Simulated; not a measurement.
# Photoemission of amorphous In2O3

Aim: make a small model of amorphous In2O3 and see how disorder spreads its core levels and valence spectrum. Spin–orbit coupling is left out of the bands throughout.

Method: DFT, PBE, plane-wave PAW, scalar-relativistic; PAW set soft_1.

This is a report of a sequence of runs, with most program output left out.

### Step 1. Starting point

The cell holds 35 atoms: 14 In and 21 O. Its edges and angles: a = 7.959 Å, b = 7.959 Å, c = 7.959 Å, α = 90.0°, β = 90.0°, γ = 90.0°. How the cell was made: glass; density 6.4 g/cm³; hottest run set to 3000 K; random start, relaxed, three short dynamics runs, relaxed.

### Step 2. Relaxation

Random starting positions are first pushed apart, with loose settings.

input.yaml

```yaml
crystal:
  lattice:
    - [7.9594452596, 0.0, 0.0]
    - [0.0, 7.9594452596, 0.0]
    - [0.0, 0.0, 7.9594452596]
  atoms:
    - { symbol: In, position: [0.5381643515, 0.3432708698, 0.3690672398] }
    - { symbol: In, position: [0.3744967656, 0.9874449902, 0.6327562726] }
    - { symbol: In, position: [0.0088958055, 0.9787675622, 0.8270030258] }
    - { symbol: In, position: [0.7852109593, 0.048083487, 0.2074392662] }
    - { symbol: In, position: [0.8498656311, 0.4324948117, 0.6274679337] }
    - { symbol: In, position: [0.7594665768, 0.5398572043, 0.1068800786] }
    - { symbol: In, position: [0.3618555214, 0.3120410174, 0.8812891944] }
    - { symbol: In, position: [0.2629831049, 0.9573361407, 0.2082181025] }
[... 23 atom lines left out ...]
    - { symbol: O, position: [0.49540746, 0.0875258227, 0.0937927358] }
    - { symbol: O, position: [0.7470813532, 0.4246947116, 0.8331130347] }
    - { symbol: O, position: [0.4684731593, 0.6516867862, 0.0915960818] }
    - { symbol: O, position: [0.5527784117, 0.5354137523, 0.8292609745] }
kpoints:
  mp_grid: { grid: [1, 1, 1] }
scf:
  occupations: { method: fermi_dirac, width: 0.1 }
  n_extra_bands: 23
hamiltonian:
  xc: pbe
  pseudopotentials: { kind: paw, paw: { folder: soft_1 } }
output:
  forces: true
basis:
  ecutwfc: 320
relax:
  f_tol: 0.2
  max_steps: 25
```

Started as:

```console
> dft run input.yaml --threads 8 --pin off --max-ram 23552MiB --backend cpu --events-out ev --progress --plain --runs-dir out
```

It took 27 s on 8 threads of Intel Xeon at 2.60GHz (Ice Lake), shared host; peak memory 0.57 GiB.

The program's message: “Error: geometry relaxation did not converge after 25 steps: max|allowed force component| = 6.96e-1 eV/Å (threshold 2.0e-1). Raise `relax.max_steps` over both its present limit and 25, loosen `relax.f_ …”

### Step 3. Dynamics at 3000 K

A short run with the thermostat set to 3000 K, starting from rest and too brief to equilibrate, lets the random network rearrange; the cutoff and mesh are cut down, since only a plausible structure is wanted. It starts from the last accepted geometry of the run before, which hadn't met its force target.

input.yaml

```yaml
crystal:
  lattice:
    - [7.9594452596, 0.0, 0.0]
    - [0.0, 7.9594452596, 0.0]
    - [0.0, 0.0, 7.9594452596]
  atoms:
    - { symbol: In, position: [0.54885232, 0.3590553, 0.21108305] }
    - { symbol: In, position: [0.32978027, 0.87346979, 0.58396733] }
    - { symbol: In, position: [-0.01078203, 0.91914936, 0.91437616] }
    - { symbol: In, position: [0.72032105, 0.02294469, 0.30872265] }
    - { symbol: In, position: [0.90176712, 0.35793324, 0.7941963] }
    - { symbol: In, position: [0.8288888, 0.61421102, 0.17188861] }
    - { symbol: In, position: [0.34698323, 0.22232002, 0.88680326] }
    - { symbol: In, position: [0.31934776, 0.92906676, 0.1888207] }
[... 23 atom lines left out ...]
    - { symbol: O, position: [0.52827865, 0.11084139, 0.08891537] }
    - { symbol: O, position: [0.66776475, 0.43906263, 0.98451095] }
    - { symbol: O, position: [0.42536331, 0.77252205, 0.00954916] }
    - { symbol: O, position: [0.53433598, 0.44184888, 0.85263166] }
kpoints:
  mp_grid: { grid: [1, 1, 1] }
scf:
  occupations: { method: fermi_dirac, width: 0.1 }
  n_extra_bands: 23
hamiltonian:
  xc: pbe
  pseudopotentials: { kind: paw, paw: { folder: soft_1 } }
output:
  forces: true
basis:
  ecutwfc: 320
md:
  timestep: 1.5
  n_steps: 495
  ensemble: nvt_langevin
  temperature: 3000
  seed: 1
```

The job ended after 7.3 min (8 threads; peak memory 0.59 GiB).

The trajectory, sampled:

```csv
time (fs),T (K),potential (meV/atom)
0.0,0,0.0
49.5,1141,106.0
99.0,1427,203.6
148.5,2235,271.3
198.0,2701,295.0
247.5,2275,425.4
297.0,2583,445.0
346.5,2523,436.4
396.0,3023,356.5
445.5,3373,379.5
495.0,3080,321.7
544.5,2583,346.1
594.0,3347,286.2
643.5,2544,281.9
693.0,3076,262.2
742.5,2650,326.1
```

Mean square displacement at the end: In 1.6 Å², O 4.5 Å².

Positions (Å) and forces (eV/Å) at 742.5 fs:

```xyz
35
Lattice="7.959 0.000 0.000 0.000 7.959 0.000 0.000 0.000 7.959" Properties=species:S:1:pos:R:3:forces:R:3 pbc="T T T"
In    2.512    3.547    1.876    2.042    0.602    1.837
In    3.410    8.767    4.735   -0.951    0.437   -0.116
In   -0.549    6.864    6.773    2.420    1.651   -0.304
In    5.194    1.106    1.715   -2.760    1.045    0.580
In    6.922    3.246    7.534   -0.557    0.344   -2.223
In    6.141    5.051    1.861    0.248    0.923   -0.639
In    2.364    1.301    7.853    0.222   -0.555   -3.616
In    2.043    6.800    2.107    0.652   -0.201    2.296
In    2.218    4.591    6.782    3.953    0.568    0.657
In    0.468    3.954    4.418   -0.121   -3.060   -6.786
In    7.046    9.438    4.692    0.117   -4.351    0.667
In   -0.056    1.486    1.760    2.755   -1.894    0.300
In    4.777    6.824    7.659   -1.810   -0.628   -0.416
In    5.056    5.439    4.285   -1.817    0.283    2.421
O    -1.469    5.368   -0.165    1.189    1.631   -0.694
O     1.709    1.546    5.867    0.837    0.130    1.124
O     1.527   -0.579    0.236   -2.151    0.320   -1.132
O     4.310    4.989    6.402   -0.105    2.557    0.154
O     1.708    4.928    3.242    0.869    0.298   -1.407
O     1.294    8.887    3.543   -3.216   -0.396   -1.093
O     6.376    2.252    2.870    1.002   -0.148    0.785
O     5.389    3.555    0.908   -1.873   -2.361    0.020
O     0.434    4.614    6.061   -0.241    4.697    7.960
O     5.378    8.003    5.449    1.074   -0.507   -0.797
O    -0.830    5.271    3.518   -1.197    1.176    1.457
O     6.776    1.189    7.864    2.825   -1.392    0.969
O     5.537    7.073    2.025    0.247   -0.598   -1.461
O     0.953    2.891    8.574   -0.530    1.243   -0.723
O     3.577   -1.053    3.620   -0.888    0.519    0.599
O    -1.317    3.220    5.420   -0.958    0.631    1.032
O     4.549    0.992    7.829   -3.066   -1.615   -2.696
O     2.892    1.387    1.781    1.453    0.958    2.576
O     3.526    3.532    4.919    0.191   -2.059   -2.472
O     2.753    5.306    0.720    0.837   -0.977   -0.144
O     4.176    3.485    3.419   -0.693    0.731    1.285
```

From the last frames. The pair distribution g(r) by r; read off at these points:

```csv
r (Å),O–O,O–In,In–In
0.03,0,0,0
0.24,0,0,0
0.38,0,0,0
0.59,0,0,0
0.80,0,0,0
1.01,0,0,0
1.15,0,0,0
1.36,0,0,0
1.57,0,0,0
1.78,0,0.311,0
1.92,0,2.34,0
2.12,0,4.23,0
2.33,0.780,1.89,0
2.40,1.58,0.806,0
2.47,1.12,0.160,0
2.68,0.863,1.40,0.409
2.75,2.07,0.647,1.55
2.89,1.13,0.147,0.528
2.96,1.42,1.40,1.01
3.10,1.63,0.510,1.45
3.17,1.82,0.512,0.439
3.24,0.965,0.607,1.05
3.45,2.06,0.309,1.79
3.66,1.39,0.806,2.09
3.80,0.499,0.663,0.561
4.00,1.14,0.825,1.24
4.21,1.09,0.828,0.704
4.42,1.02,1.44,0.939
4.56,1.10,1.20,0.883
4.77,0.962,0.969,0.936
4.98,0.935,1.43,0.830
5.19,0.946,1.26,0.437
5.33,0.794,0.941,0.673
5.54,1.32,0.863,0.384
```

Beyond half the shortest lattice vector, 4.0 Å, g(r) counts periodic images.

This step gave:

```
free energy             : -90258.2647 eV
energy at zero smearing : -90258.2391 eV
smearing term TS        : 0.05106 eV
Fermi energy            : 8.998 eV
gap by band count       : 0.7462 eV
symmetry operations     : 1
```

### Step 4. Dynamics at 1650 K

A short run with the thermostat set to 1650 K, starting from rest and too brief to equilibrate, lets it settle further; the cutoff and mesh are cut down, since only a plausible structure is wanted.

input.yaml

```yaml
crystal:
  lattice:
    - [7.9594452596, 0.0, 0.0]
    - [0.0, 7.9594452596, 0.0]
    - [0.0, 0.0, 7.9594452596]
  atoms:
    - { symbol: In, position: [0.3156049562, 0.4456028529, 0.2356804128] }
    - { symbol: In, position: [0.4284153894, 1.1014362362, 0.5948334234] }
    - { symbol: In, position: [-0.06900592, 0.8623646387, 0.8509570877] }
    - { symbol: In, position: [0.6525816799, 0.1389219394, 0.2154559173] }
    - { symbol: In, position: [0.8696377224, 0.4078724768, 0.9464997421] }
    - { symbol: In, position: [0.7715117056, 0.634637066, 0.2337505709] }
    - { symbol: In, position: [0.2970506563, 0.163493896, 0.9866684635] }
    - { symbol: In, position: [0.2566478622, 0.8543750504, 0.2646832193] }
[... 23 atom lines left out ...]
    - { symbol: O, position: [0.3633318827, 0.174234927, 0.2237761015] }
    - { symbol: O, position: [0.4429461845, 0.4437170878, 0.6180099606] }
    - { symbol: O, position: [0.3458937719, 0.666646004, 0.090444697] }
    - { symbol: O, position: [0.5246902878, 0.4378060776, 0.429516538] }
kpoints:
  mp_grid: { grid: [1, 1, 1] }
scf:
  occupations: { method: fermi_dirac, width: 0.1 }
  n_extra_bands: 23
hamiltonian:
  xc: pbe
  pseudopotentials: { kind: paw, paw: { folder: soft_1 } }
output:
  forces: true
basis:
  ecutwfc: 320
md:
  timestep: 1.5
  n_steps: 396
  ensemble: nvt_langevin
  temperature: 1650
  seed: 1
```

Elapsed: 4.8 min, on 8 threads; peak memory 0.58 GiB; 29 min of CPU time.

Rows from the run:

```csv
time (fs),T (K),potential (meV/atom)
0.0,0,0.0
39.0,1926,-196.9
79.5,1541,-249.7
118.5,1415,-303.1
159.0,1478,-309.1
198.0,1512,-294.3
237.0,1594,-263.7
277.5,1592,-268.3
316.5,1678,-276.7
357.0,1394,-280.5
396.0,1034,-261.8
435.0,1467,-250.7
475.5,1655,-296.9
514.5,1593,-256.9
555.0,1589,-304.6
594.0,1619,-302.9
```

Mean square displacement at the end: In 0.51 Å², O 0.67 Å².

Positions (Å) and forces (eV/Å) at 594.0 fs:

```xyz
35
Lattice="7.959 0.000 0.000 0.000 7.959 0.000 0.000 0.000 7.959" Properties=species:S:1:pos:R:3:forces:R:3 pbc="T T T"
In    2.649    3.789    2.045   -0.859   -1.632    0.548
In    1.887    9.079    4.262    1.296    0.835    0.859
In   -0.170    7.094    7.036    0.725   -1.350    0.886
In    4.704    1.321    1.792   -0.764    2.938    0.456
In    6.723    3.142    7.631   -0.119    1.896   -0.203
In    5.481    5.105    1.679    1.324    0.986    0.896
In    1.731    1.290    8.037    0.237    1.518   -0.746
In    2.125    6.505    2.661   -1.552   -0.464   -1.149
In    2.551    4.512    6.825   -0.740   -1.547    0.279
In   -0.058    4.443    4.796   -2.320   -0.685   -1.331
In    6.621    9.225    4.954    0.626    1.997   -1.887
In   -0.294    0.214    2.092   -3.612    1.526   -0.551
In    4.656    7.082    7.586   -0.533   -0.763    1.011
In    4.776    6.392    4.526    2.206   -2.144   -0.592
O    -1.268    5.427   -0.032   -0.479   -0.234   -0.053
O     0.743    1.635    5.862    0.063   -0.638    0.496
O     1.103   -0.587    0.756    0.636   -1.087    0.335
O     4.110    5.614    6.239    0.260    0.614    0.510
O     1.076    4.790    3.151    1.355   -0.696   -0.999
O     0.415    7.488    3.785    1.438    0.252    1.416
O     6.907    2.170    2.991   -0.900   -2.110    1.360
O     4.901    3.353    0.902   -0.635   -2.204    0.038
O     0.921    5.695    6.093    1.186   -0.500   -0.322
O     6.132    8.076    6.536   -0.749   -0.382   -1.237
O    -1.536    5.574    3.419   -0.529    0.278    1.772
O     7.485    1.569    8.513    0.672   -1.743   -0.613
O     5.427    7.466    1.661    1.985   -1.262   -0.431
O     1.321    3.340    8.216    1.770    1.601   -0.680
O     3.555   -0.390    3.542   -0.538    1.968    1.045
O    -1.719    3.191    5.620    1.174    1.172    0.452
O     3.777    0.938    7.731   -0.941    0.519    0.269
O     2.485    1.634    2.364    0.403    0.574   -1.457
O     3.399    2.817    5.035   -0.194    1.833   -1.269
O     3.449    5.605    1.099   -0.851    0.089    0.095
O     4.006    3.806    3.887   -1.041   -1.155    0.794
```

From the last frames. The pair distribution g(r) by r; read off at these points:

```csv
r (Å),O–O,O–In,In–In
0.03,0,0,0
0.24,0,0,0
0.38,0,0,0
0.59,0,0,0
0.80,0,0,0
1.01,0,0,0
1.15,0,0,0
1.36,0,0,0
1.57,0.532,0,0
1.78,0,0,0
1.92,0,0.801,0
2.12,0,3.47,0
2.33,0,2.25,0
2.47,0.214,0.240,0
2.68,1.27,0.647,0
2.89,2.58,0.352,0.352
3.10,2.31,0.995,1.68
3.17,2.67,0.610,3.66
3.24,1.68,0.514,3.85
3.45,1.65,0.474,2.04
3.66,1.25,0.531,1.04
3.80,0.567,0.493,1.12
4.00,1.34,0.397,1.60
4.21,0.754,0.924,1.70
4.42,0.852,1.62,0.301
4.56,0.518,1.86,0.388
4.77,0.804,1.87,0.387
4.98,0.909,0.929,1.04
5.19,0.910,0.864,0.519
5.33,1.02,0.811,1.32
5.54,1.61,0.503,1.05
```

Beyond half the shortest lattice vector, 4.0 Å, g(r) counts periodic images.

This step gave:

```yaml
free_energy: -90268.8662 eV
energy_at_zero_smearing: -90268.8660 eV
fermi_energy: 9.218 eV
gap_by_band_count: 1.980 eV
```

### Step 5. Dynamics at 300 K

A short run with the thermostat set to 300 K, starting from rest and too brief to equilibrate, lets it settle further; the cutoff and mesh are cut down, since only a plausible structure is wanted.

input.yaml

```yaml
crystal:
  lattice:
    - [7.9594452596, 0.0, 0.0]
    - [0.0, 7.9594452596, 0.0]
    - [0.0, 0.0, 7.9594452596]
  atoms:
    - { symbol: In, position: [0.3327569535, 0.4760075678, 0.2569235852] }
    - { symbol: In, position: [0.237083506, 1.1406803604, 0.535469134] }
    - { symbol: In, position: [-0.021335433, 0.8913094646, 0.8839883391] }
    - { symbol: In, position: [0.5909433456, 0.1659770538, 0.2251584684] }
    - { symbol: In, position: [0.8446045699, 0.3947697806, 0.9587823916] }
    - { symbol: In, position: [0.6885783749, 0.641334049, 0.2109690328] }
    - { symbol: In, position: [0.2175300239, 0.1620188005, 1.009759341] }
    - { symbol: In, position: [0.2669367022, 0.8172310898, 0.3342908516] }
[... 23 atom lines left out ...]
    - { symbol: O, position: [0.3122664935, 0.205279957, 0.2969946239] }
    - { symbol: O, position: [0.427048237, 0.3539036193, 0.6325764248] }
    - { symbol: O, position: [0.4333417583, 0.704150519, 0.1381115665] }
    - { symbol: O, position: [0.5032476002, 0.4781951229, 0.4883235855] }
kpoints:
  mp_grid: { grid: [1, 1, 1] }
scf:
  occupations: { method: fermi_dirac, width: 0.1 }
  n_extra_bands: 23
hamiltonian:
  xc: pbe
  pseudopotentials: { kind: paw, paw: { folder: soft_1 } }
output:
  forces: true
basis:
  ecutwfc: 320
md:
  timestep: 1.5
  n_steps: 264
  ensemble: nvt_langevin
  temperature: 300
  seed: 1
```

Wall time 2.9 min (8 threads); peak memory 0.57 GiB; 18 min of CPU time.

Rows from the run:

```csv
time (fs),T (K),potential (meV/atom)
0.0,0,0.0
27.0,683,-99.4
52.5,707,-136.9
79.5,530,-144.2
105.0,400,-142.4
132.0,433,-162.4
159.0,397,-158.0
184.5,313,-159.8
211.5,364,-171.4
237.0,281,-161.0
264.0,259,-169.3
291.0,313,-169.2
316.5,290,-170.7
343.5,294,-179.1
369.0,232,-174.7
396.0,329,-183.2
```

Mean square displacement at the end: In 0.097 Å², O 0.22 Å².

Positions (Å) and forces (eV/Å) at 396.0 fs:

```xyz
35
Lattice="7.959 0.000 0.000 0.000 7.959 0.000 0.000 0.000 7.959" Properties=species:S:1:pos:R:3:forces:R:3 pbc="T T T"
In    2.553    3.806    1.735   -0.377   -1.187   -0.287
In    2.221    9.053    4.377   -0.485    0.016   -0.141
In   -0.026    6.833    6.964   -0.176   -0.591    0.422
In    4.505    1.385    1.888   -0.305    0.523    0.706
In    6.968    3.391    7.724   -0.107    0.367    0.771
In    5.383    5.165    1.771    0.405   -0.128    0.077
In    1.648    1.326    8.038    0.327    0.375    0.618
In    1.882    6.573    2.635    0.008   -1.093   -0.705
In    2.583    4.409    6.367   -0.631   -0.144    0.904
In   -0.156    4.401    4.374    0.444   -0.786   -0.028
In    6.944    9.177    5.089   -0.347   -0.023   -0.133
In   -0.637    0.204    2.009   -0.302    0.950   -0.224
In    4.527    7.206    7.684   -0.225   -0.658   -0.979
In    4.816    6.215    4.715   -0.197    0.311    0.233
O    -1.288    5.407    0.144    0.712    0.155   -0.467
O     1.037    0.918    6.099   -0.635   -0.259   -0.976
O     1.124   -0.634    0.734   -0.615   -0.338    0.128
O     4.285    5.475    6.577   -0.370   -0.268   -0.665
O     0.829    4.626    2.564   -0.062    0.707    0.408
O     0.450    7.771    3.655    0.350    0.296    0.879
O     6.124    1.658    3.219    0.507   -0.467    0.208
O     4.798    3.282    1.074    0.182    0.458   -0.153
O     1.001    5.605    5.646    0.237   -0.130   -0.011
O     6.050    7.483    6.061    0.305    0.479   -0.242
O    -1.630    5.522    3.588   -0.938    0.571   -0.563
O     7.411    1.513    8.365    0.117   -0.149   -0.329
O     5.460    7.451    1.523   -0.003   -0.436    0.593
O     1.417    3.466    7.836    0.396    0.196   -0.301
O     3.434   -0.478    3.765    0.591   -0.161    0.495
O    -1.346    3.220    5.699    0.598   -0.164   -0.502
O     3.747    1.093    7.812   -0.535    0.052   -0.437
O     2.309    1.662    2.263    0.545    0.242   -0.261
O     2.737    3.170    4.677   -0.476   -0.349    0.767
O     3.369    5.679    1.286   -0.042    0.825    0.217
O     3.472    3.918    3.705    1.104    0.806   -0.021
```

From the last frames. Pair distribution g(r) against r; read off at these points:

```csv
r (Å),O–O,O–In,In–In
0.03,0,0,0
0.31,0,0,0
0.59,0,0,0
0.80,0,0,0
1.08,0,0,0
1.36,0,0,0
1.43,1.28,0,0
1.64,0,0,0
1.85,0,0,0
2.12,0,9.93,0
2.40,0,1.36,0
2.68,0.227,0,0
2.82,2.91,0.647,0
2.89,1.49,0.323,0
3.03,2.74,0.400,2.80
3.17,2.15,0.537,2.34
3.31,3.79,0.649,1.61
3.45,1.46,0.330,1.11
3.59,1.52,0.590,3.08
3.73,0.941,0.547,1.01
3.93,0.548,1.09,1.04
4.21,0.920,1.45,0.290
4.49,0.550,1.25,0.692
4.77,0.517,1.88,1.39
4.98,1.09,1.23,0.711
5.26,1.36,0.975,0.851
5.54,1.31,0.999,0.719
```

Beyond half the shortest lattice vector, 4.0 Å, g(r) counts periodic images.

This step gave:

```yaml
free_energy: -90275.2770 eV
fermi_energy: 9.363 eV
gap_by_band_count: 2.580 eV
```

### Step 6. Relaxation

The quenched cell is relaxed to a local minimum.

input.yaml

```yaml
crystal:
  lattice:
    - [7.9594452596, 0.0, 0.0]
    - [0.0, 7.9594452596, 0.0]
    - [0.0, 0.0, 7.9594452596]
  atoms:
    - { symbol: In, position: [0.3207737154, 0.4781361596, 0.2180080769] }
    - { symbol: In, position: [0.2789954884, 1.1373721848, 0.5499380086] }
    - { symbol: In, position: [-0.0033270348, 0.8584847061, 0.8749425851] }
    - { symbol: In, position: [0.5660163239, 0.1740083338, 0.2372176412] }
    - { symbol: In, position: [0.8754808858, 0.4260489522, 0.9704411732] }
    - { symbol: In, position: [0.6762841177, 0.6488790165, 0.2225470572] }
    - { symbol: In, position: [0.2070473918, 0.1666498111, 1.0098588689] }
    - { symbol: In, position: [0.2364661402, 0.8257605451, 0.3310430023] }
[... 23 atom lines left out ...]
    - { symbol: O, position: [0.2901430301, 0.2088397433, 0.2842801549] }
    - { symbol: O, position: [0.3438213105, 0.3982203012, 0.5875993293] }
    - { symbol: O, position: [0.4232108199, 0.7135298554, 0.1615834741] }
    - { symbol: O, position: [0.4362518589, 0.4922320378, 0.4654369396] }
kpoints:
  mp_grid: { grid: [2, 2, 2] }
scf:
  occupations: { method: fermi_dirac, width: 0.03 }
  n_extra_bands: 25
hamiltonian:
  xc: pbe
  pseudopotentials: { kind: paw, paw: { folder: soft_1 } }
output:
  forces: true
relax:
  f_tol: 0.05
  max_steps: 60
```

The job ended after 97 s (8 threads; peak memory 3.2 GiB).

The steps of the relaxation (22 of 23):

```csv
step,energy less that of the first step (eV),largest force component (eV/Å)
1,0.0000,1.2139
2,-0.7520,0.6528
3,-1.1155,0.9138
4,-1.5056,1.7955
5,-2.3665,1.9722
6,-3.1596,0.7274
7,-3.6513,0.4299
8,-3.8368,0.3895
9,-3.9958,0.4850
10,-4.1410,0.4762
11,-4.2807,0.2502
13,-4.3765,0.1274
14,-4.4405,0.2382
15,-4.4968,0.9864
16,-4.6686,0.6018
17,-4.8135,0.4564
18,-5.0020,0.3275
19,-5.1524,0.1210
20,-5.2308,0.1479
21,-5.2376,0.6333
22,-5.3187,0.1321
23,-5.3283,0.0425
```

The atoms that moved most (Å):

```csv
atom,dx,dy,dz,length
O35,-0.366,1.252,0.097,1.308
O31,-0.434,-0.331,-1.097,1.225
O29,0.733,0.753,0.352,1.109
O33,-0.935,-0.358,-0.224,1.026
In5,0.782,0.315,-0.117,0.851
O22,-0.270,0.019,0.775,0.820
In1,-0.053,-0.392,0.647,0.759
O23,-0.416,-0.460,0.168,0.642
```

This step gave:

* free energy: -90282.1860 eV
* Fermi energy: 7.848 eV
* gap by band count: 0.7881 eV

The relaxation ends 152 meV an atom lower, with a largest force component of 0.043 eV/Å.

[end of part 1 of 2]

[Logs are printed without paths, hosts, clocks, repeated set-up lines and the standing remarks that a program may print on its own settings, such as how far it seeks lower states.]

[Hosts, paths, dates, database ids (printed as entryN), source tags and the programs' standing remarks are cut or masked in the printed files.]

[Maps of the electrostatic potential energy from the program leave out the sawtooth potential of an applied field or a dipole correction, so their vacuum need not be flat; work functions include it.]
